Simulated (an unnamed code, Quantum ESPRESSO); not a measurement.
# Mode couplings of Pb (Fm-3m) in a second program, part 2 of 4

Each step names its level of theory.

So far. Step 2 (Relaxation): The largest force is now zero by symmetry and the largest stress component 0.024 GPa. Step 3 (Ground state with pw.x): With these potentials, mesh and smearing the cell is at -0.071 GPa. The relaxed cell has a = 5.031 Å (conventional setting).

### 4. Phonons and couplings with ph.x: Fermi–Dirac smearing of 0.1 eV

Level of this step: DFT PBE, scalar-relativistic, plane waves, GBRV ultrasoft pseudopotentials (Quantum ESPRESSO).

ph.x gives each mode's frequency and linewidth; λ of a mode follows from Gaussian double-delta sums over the k mesh, here at four widths.

ph.in

```
phonons and couplings
&INPUTPH
  prefix          = 'x'
  outdir          = './tmp'
  tr2_ph          = 1.0d-15
  fildyn          = 'x.dyn'
  fildvscf        = 'dvscf'
  ldisp           = .true.
  nq1             = 2
  nq2             = 2
  nq3             = 2
  electron_phonon = 'simple'
  el_ph_ngauss    = 0
  el_ph_sigma     = 0.00734986
  el_ph_nsigma    = 4
  alpha_mix(1)    = 0.5
  amass(1)        = 207.2
/
```

Started as:

```bash
OMP_NUM_THREADS=1 mpirun -n 4 ph.x -nk 4 -in ph.in > ph.x.log
```

The program printed:

```text
[banner, memory and clock lines left out]
Program PHONON v.7.5

     ./tmp/x.save/

     IMPORTANT: XC functional enforced from input :
     Exchange-correlation= PBE
                           (   1   4   3   4   0   0   0)
     Any further DFT definition will be discarded
     Please, verify this is what you really want

     G-vector sticks info

     Check: negative core charge=   -0.000002

     negative rho (up, down):  1.616E-02 0.000E+00
     Reading collected, re-writing distributed wavefunctions in ./tmp/

     Dynamical matrices for ( 2, 2, 2)  uniform grid of q-points
     (   3 q-points):
       N         xq(1)         xq(2)         xq(3)
       1   0.000000000   0.000000000   0.000000000
       2  -0.353553391  -0.353553391   0.353553391
       3  -0.707106781   0.000000000   0.000000000

     Number and degeneracy of irreps per q-point
       N         xq(1)         xq(2)         xq(3)   N irreps
       1   0.000000000   0.000000000   0.000000000       1
        3
       2  -0.353553391  -0.353553391   0.353553391       2
        1   2
       3  -0.707106781   0.000000000   0.000000000       2
        1   2

     Saving dvscf to file. Distribute only q points, not irreducible representations.

     Calculation of q =    0.0000000   0.0000000   0.0000000

     phonons and couplings

     bravais-lattice index     =            0
     lattice parameter (alat)  =       6.7225  a.u.
     unit-cell volume          =     214.8258 (a.u.)^3
     number of atoms/cell      =            1
     number of atomic types    =            1
     kinetic-energy cut-off    =      45.0000  Ry
     charge density cut-off    =     360.0000  Ry
     convergence threshold     =      1.0E-15
     beta                      =       0.5000
     number of iterations used =            4
     Exchange-correlation= PBE
                           (   1   4   3   4   0   0   0)

     celldm(1)=    6.72255  celldm(2)=    0.00000  celldm(3)=    0.00000
     celldm(4)=    0.00000  celldm(5)=    0.00000  celldm(6)=    0.00000

     crystal axes: (cart. coord. in units of alat)
               a(1) = (  0.0000  0.7071  0.7071 )
               a(2) = (  0.7071  0.0000  0.7071 )
               a(3) = (  0.7071  0.7071  0.0000 )

     reciprocal axes: (cart. coord. in units 2 pi/alat)
               b(1) = ( -0.7071  0.7071  0.7071 )
               b(2) = (  0.7071 -0.7071  0.7071 )
               b(3) = (  0.7071  0.7071 -0.7071 )

     Atoms inside the unit cell:

     Cartesian axes

     site n.  atom      mass           positions (alat units)
        1  Pb    207.2000   tau(    1) = (    0.00000    0.00000    0.00000  )

     Computing dynamical matrix for
                    q = (   0.0000000   0.0000000   0.0000000 )

     49 Sym.Ops. (with q -> -q+G )

     G cutoff =  412.1074  (  24933 G-vectors)     FFT grid: ( 45, 45, 45)
     G cutoff =  206.0537  (   8801 G-vectors)  smooth grid: ( 30, 30, 30)

     number of k points=    47  Fermi-Dirac smearing, width (Ry)=  0.0073

     PseudoPot. # 1 for Pb read from file:
     ./pseudo/Pb.upf
     Pseudo is Ultrasoft + core correction, Zval = 14.0
     Using radial grid of  899 points,  6 beta functions with:
                l(1) =   0
                l(2) =   0
                l(3) =   1
                l(4) =   1
                l(5) =   2
                l(6) =   2
     Q(r) pseudized with  6 coefficients,  rinner =    1.000   1.000   1.000
                                                       1.000   1.000

     Mode symmetry, O_h (m-3m)  point group:

     Atomic displacements:
     There are    1 irreducible representations

     Representation     1      3 modes -  To be done

     Alpha used in Ewald sum =   2.8000

     negative rho (up, down):  1.616E-02 0.000E+00

     Representation #   1 modes #   1   2   3

     Self-consistent Calculation

     Pert. #  1: Fermi energy shift (Ry) =     2.0955E-23     9.4040E-38
     Pert. #  2: Fermi energy shift (Ry) =     1.5441E-23    -4.0750E-37
     Pert. #  3: Fermi energy shift (Ry) =     1.3235E-23     3.1347E-38

      thresh= 1.000E-02 alpha_mix =  0.500 |ddv_scf|^2 =  1.410E-06

     Pert. #  1: Fermi energy shift (Ry) =     6.8932E-25    -5.3877E-39
     Pert. #  2: Fermi energy shift (Ry) =    -5.5145E-25     4.8979E-39
     Pert. #  3: Fermi energy shift (Ry) =     3.9291E-24     4.8979E-40

      thresh= 1.187E-04 alpha_mix =  0.500 |ddv_scf|^2 =  8.426E-09

     Pert. #  1: Fermi energy shift (Ry) =     6.8932E-25     9.1835E-41
     Pert. #  2: Fermi energy shift (Ry) =     5.5145E-25    -3.9795E-40
     Pert. #  3: Fermi energy shift (Ry) =    -7.5825E-25     3.0612E-41

      thresh= 9.179E-06 alpha_mix =  0.500 |ddv_scf|^2 =  1.595E-09

     Pert. #  1: Fermi energy shift (Ry) =     3.7912E-25    -3.0612E-40
     Pert. #  2: Fermi energy shift (Ry) =     2.0680E-25     2.4489E-40
     Pert. #  3: Fermi energy shift (Ry) =     5.8592E-25    -2.1428E-40

      thresh= 3.993E-06 alpha_mix =  0.500 |ddv_scf|^2 =  1.234E-11

     Pert. #  1: Fermi energy shift (Ry) =     5.8592E-25    -3.3673E-40
     Pert. #  2: Fermi energy shift (Ry) =    -7.5825E-25     3.0612E-40
     Pert. #  3: Fermi energy shift (Ry) =     1.0340E-25     3.0612E-41

      thresh= 3.513E-07 alpha_mix =  0.500 |ddv_scf|^2 =  5.586E-14

     Pert. #  1: Fermi energy shift (Ry) =    -7.4102E-25    -3.6734E-40
     Pert. #  2: Fermi energy shift (Ry) =     6.8932E-25    -6.1224E-40
     Pert. #  3: Fermi energy shift (Ry) =     1.5854E-24     5.8162E-40

      thresh= 2.364E-08 alpha_mix =  0.500 |ddv_scf|^2 =  9.673E-15

     Pert. #  1: Fermi energy shift (Ry) =    -8.0995E-25    -3.6734E-40
     Pert. #  2: Fermi energy shift (Ry) =     7.5825E-25    -6.1224E-40
     Pert. #  3: Fermi energy shift (Ry) =    -6.8932E-26     5.8162E-40

      thresh= 9.835E-09 alpha_mix =  0.500 |ddv_scf|^2 =  7.090E-17

     End of self-consistent calculation

     Convergence has been achieved

     Number of q in the star =    1
     List of q in the star:
          1   0.000000000   0.000000000   0.000000000

     Diagonalizing the dynamical matrix

     q = (    0.000000000   0.000000000   0.000000000 )

 **************************************************************************
     freq (    1) =       0.048590 [THz] =       1.620798 [cm-1]
     freq (    2) =       0.048590 [THz] =       1.620798 [cm-1]
     freq (    3) =       0.048590 [THz] =       1.620798 [cm-1]
 **************************************************************************

     Mode symmetry, O_h (m-3m)  point group:

     freq (   1-   3) =          1.6  [cm-1]   --> T_1u G_15  G_4- I

     Gaussian Broadening:   0.007 Ry, ngauss=   0
[...]
G-vector sticks info

     Title:
     phonons and couplings

     bravais-lattice index     =            0
     lattice parameter (alat)  =       6.7225  a.u.
     unit-cell volume          =     214.8258 (a.u.)^3
     number of atoms/cell      =            1
     number of atomic types    =            1
     number of electrons       =        14.00
     number of Kohn-Sham states=           14
     kinetic-energy cutoff     =      45.0000  Ry
     charge density cutoff     =     360.0000  Ry
     Exchange-correlation= PBE
                           (   1   4   3   4   0   0   0)

     celldm(1)=   6.722547  celldm(2)=   0.000000  celldm(3)=   0.000000
     celldm(4)=   0.000000  celldm(5)=   0.000000  celldm(6)=   0.000000

     crystal axes: (cart. coord. in units of alat)
               a(1) = (   0.000000   0.707107   0.707107 )
               a(2) = (   0.707107   0.000000   0.707107 )
               a(3) = (   0.707107   0.707107   0.000000 )

     reciprocal axes: (cart. coord. in units 2 pi/alat)
               b(1) = ( -0.707107  0.707107  0.707107 )
               b(2) = (  0.707107 -0.707107  0.707107 )
               b(3) = (  0.707107  0.707107 -0.707107 )

     PseudoPot. # 1 for Pb read from file:
     ./pseudo/Pb.upf
     Pseudo is Ultrasoft + core correction, Zval = 14.0
     Using radial grid of  899 points,  6 beta functions with:
[...]
l(5) =   2
                l(6) =   2
     Q(r) pseudized with  6 coefficients,  rinner =    1.000   1.000   1.000
                                                       1.000   1.000

     atomic species   valence    mass     pseudopotential
     Pb               14.00   207.20000     Pb( 1.00)

     48 Sym. Ops., with inversion, found

   Cartesian axes

     site n.     atom                  positions (alat units)
         1        Pb     tau(   1) = (   0.0000000   0.0000000   0.0000000  )

     number of k points=   204  Fermi-Dirac smearing, width (Ry)=  0.0073

     Number of k-points >= 100: set verbosity='high' to print them.

     Dense  grid:    24933 G-vectors     FFT dimensions: (  45,  45,  45)

     Smooth grid:     8801 G-vectors     FFT dimensions: (  30,  30,  30)

     Check: negative core charge=   -0.000002

     The potential is recalculated from file :
     ./tmp/_ph0/x.q_3/x.save/charge-density

     negative rho (up, down):  1.616E-02 0.000E+00
     Starting wfcs are    9 atomic +    5 random wfcs

     Band Structure Calculation
     Davidson diagonalization with overlap

     ethr =  7.14E-11,  avg # of iterations = 20.4

     End of band structure calculation

     Number of k-points >= 100: set verbosity='high' to print the bands.

     the Fermi energy is    10.5678 ev

     Writing config to output data dir ./tmp/_ph0/x.q_3/x.save/ :
     XML data file

     phonons and couplings

     bravais-lattice index     =            0
     lattice parameter (alat)  =       6.7225  a.u.
     unit-cell volume          =     214.8258 (a.u.)^3
     number of atoms/cell      =            1
     number of atomic types    =            1
     kinetic-energy cut-off    =      45.0000  Ry
     charge density cut-off    =     360.0000  Ry
     convergence threshold     =      1.0E-15
     beta                      =       0.5000
     number of iterations used =            4
     Exchange-correlation= PBE
                           (   1   4   3   4   0   0   0)

     celldm(1)=    6.72255  celldm(2)=    0.00000  celldm(3)=    0.00000
     celldm(4)=    0.00000  celldm(5)=    0.00000  celldm(6)=    0.00000

     crystal axes: (cart. coord. in units of alat)
               a(1) = (  0.0000  0.7071  0.7071 )
               a(2) = (  0.7071  0.0000  0.7071 )
               a(3) = (  0.7071  0.7071  0.0000 )

     reciprocal axes: (cart. coord. in units 2 pi/alat)
               b(1) = ( -0.7071  0.7071  0.7071 )
               b(2) = (  0.7071 -0.7071  0.7071 )
               b(3) = (  0.7071  0.7071 -0.7071 )

     Atoms inside the unit cell:

     Cartesian axes

     site n.  atom      mass           positions (alat units)
        1  Pb    207.2000   tau(    1) = (    0.00000    0.00000    0.00000  )

     Computing dynamical matrix for
                    q = (  -0.7071068   0.0000000   0.0000000 )

     17 Sym.Ops. (with q -> -q+G )

     G cutoff =  412.1074  (  24933 G-vectors)     FFT grid: ( 45, 45, 45)
     G cutoff =  206.0537  (   8801 G-vectors)  smooth grid: ( 30, 30, 30)

     number of k points=   204  Fermi-Dirac smearing, width (Ry)=  0.0073

     PseudoPot. # 1 for Pb read from file:
     ./pseudo/Pb.upf
     Pseudo is Ultrasoft + core correction, Zval = 14.0
     Using radial grid of  899 points,  6 beta functions with:
                l(1) =   0
                l(2) =   0
                l(3) =   1
                l(4) =   1
                l(5) =   2
                l(6) =   2
     Q(r) pseudized with  6 coefficients,  rinner =    1.000   1.000   1.000
                                                       1.000   1.000

     Mode symmetry, D_4h(4/mmm) point group:

     Atomic displacements:
     There are    2 irreducible representations

     Representation     1      1 modes -  To be done

     Representation     2      2 modes -  To be done

     Alpha used in Ewald sum =   2.8000

     negative rho (up, down):  1.616E-02 0.000E+00

     Representation #   1 mode #   1

     Self-consistent Calculation

[...]
thresh= 7.355E-09 alpha_mix =  0.500 |ddv_scf|^2 =  1.902E-16

     End of self-consistent calculation

     Convergence has been achieved

     Representation #   2 modes #   2   3

     Self-consistent Calculation

      thresh= 1.000E-02 alpha_mix =  0.500 |ddv_scf|^2 =  6.345E-06

      thresh= 2.519E-04 alpha_mix =  0.500 |ddv_scf|^2 =  7.101E-08

      thresh= 2.665E-05 alpha_mix =  0.500 |ddv_scf|^2 =  3.967E-09

      thresh= 6.298E-06 alpha_mix =  0.500 |ddv_scf|^2 =  7.662E-11

      thresh= 8.753E-07 alpha_mix =  0.500 |ddv_scf|^2 =  7.961E-13

      thresh= 8.923E-08 alpha_mix =  0.500 |ddv_scf|^2 =  1.245E-13

      thresh= 3.528E-08 alpha_mix =  0.500 |ddv_scf|^2 =  6.952E-16

     End of self-consistent calculation

     Convergence has been achieved

     Number of q in the star =    3
     List of q in the star:
          1  -0.707106781  -0.000000000   0.000000000
          2   0.000000000  -0.000000000  -0.707106781
          3  -0.000000000  -0.707106781   0.000000000

     Diagonalizing the dynamical matrix

     q = (   -0.707106781   0.000000000   0.000000000 )

 **************************************************************************
     freq (    1) =       1.184354 [THz] =      39.505797 [cm-1]
     freq (    2) =       1.184354 [THz] =      39.505797 [cm-1]
     freq (    3) =       1.690725 [THz] =      56.396513 [cm-1]
 **************************************************************************

     Mode symmetry, D_4h(4/mmm) point group:

     freq (   1-   2) =         39.5  [cm-1]   --> E_u  X_5' M_5'
     freq (   3-   3) =         56.4  [cm-1]   --> A_2u X_4' M_4'

     Gaussian Broadening:   0.007 Ry, ngauss=   0
     DOS =  4.956916 states/spin/Ry/Unit Cell at Ef= 10.589222 eV
     double delta at Ef =113.188796
[...]
Gaussian Broadening:   0.015 Ry, ngauss=   0
     DOS =  3.708302 states/spin/Ry/Unit Cell at Ef= 10.566853 eV
     double delta at Ef = 52.134317
[...]
lambda(    2)=  0.3255   gamma=    1.62 GHz
     lambda(    3)=  1.9991   gamma=   20.24 GHz

     Gaussian Broadening:   0.022 Ry, ngauss=   0
     DOS =  3.778532 states/spin/Ry/Unit Cell at Ef= 10.566528 eV
     double delta at Ef = 53.638958
     lambda(    1)=  0.5296   gamma=    2.68 GHz
     lambda(    2)=  0.5296   gamma=    2.68 GHz
     lambda(    3)=  1.4303   gamma=   14.75 GHz

     Gaussian Broadening:   0.029 Ry, ngauss=   0
     DOS =  3.847964 states/spin/Ry/Unit Cell at Ef= 10.567598 eV
     double delta at Ef = 53.350793
     lambda(    1)=  0.5659   gamma=    2.92 GHz
     lambda(    2)=  0.5659   gamma=    2.92 GHz
     lambda(    3)=  1.1864   gamma=   12.46 GHz
```

Numbers from this step:

```yaml
highest_frequency_solved_or_plainly_interpolated: 66.04 cm⁻¹
omega_log_against_width: 4.88, 4.969, 5.02, 5.067 meV, at widths 0.1 to 0.4 eV
```

As ph.x prints them, no sum rule imposed; at the zone centre the sum is no linewidth. Double-delta sums:

| q1 | q2 | q3 | star | mode | omega (meV) | lambda_q, sigma 0.1 eV | lambda_q, sigma 0.2 eV | lambda_q, sigma 0.3 eV | lambda_q, sigma 0.4 eV | half width at sigma 0.2 (meV) |
| --- | --- | --- | --- | --- | --- | --- | --- | --- | --- | --- |
| 0 | 0 | 0 | 1 | 1 | 0.201 | 0 | 0 | 0 | 0 | 0 |
| 0 | 0 | 0 | 1 | 2 | 0.201 | 0 | 0 | 0 | 0 | 0 |
| 0 | 0 | 0 | 1 | 3 | 0.201 | 0 | 0 | 0 | 0 | 0 |
| 0 | 0 | 0.5 | 4 | 1 | 3.838 | 2.866 | 1.314 | 0.9301 | 0.7131 | 0.01658 |
| 0 | 0 | 0.5 | 4 | 2 | 3.838 | 2.866 | 1.314 | 0.9301 | 0.7131 | 0.01658 |
| 0 | 0 | 0.5 | 4 | 3 | 8.188 | 0.4827 | 0.346 | 0.3345 | 0.288 | 0.01985 |
| 0 | 0.5 | 0.5 | 3 | 1 | 4.898 | 2.00e-4 | 0.3255 | 0.5296 | 0.5659 | 0.0067 |
| 0 | 0.5 | 0.5 | 3 | 2 | 4.898 | 2.00e-4 | 0.3255 | 0.5296 | 0.5659 | 0.0067 |
| 0 | 0.5 | 0.5 | 3 | 3 | 6.992 | 4.177 | 1.999 | 1.43 | 1.186 | 0.08371 |

Mean over the q mesh without its centre; few wavevectors enter, so none of the widths can be taken as converged. Table of coupling constant λ, lambda by Gaussian width:

```csv
Gaussian width (eV),"coupling constant λ, lambda"
0.100,5.34
0.200,2.83
0.300,2.32
0.400,1.97
```

λ runs from 5.34 at 0.1 eV to 1.97 at 0.4 eV.

[end of part 2 of 4]

[Logs are printed without paths, hosts, clocks, repeated set-up lines and the standing remarks that a program may print on its own settings, such as how far it seeks lower states.]

[Hosts, paths, dates, database ids (printed as entryN), source tags and the programs' standing remarks are cut or masked in the printed files.]
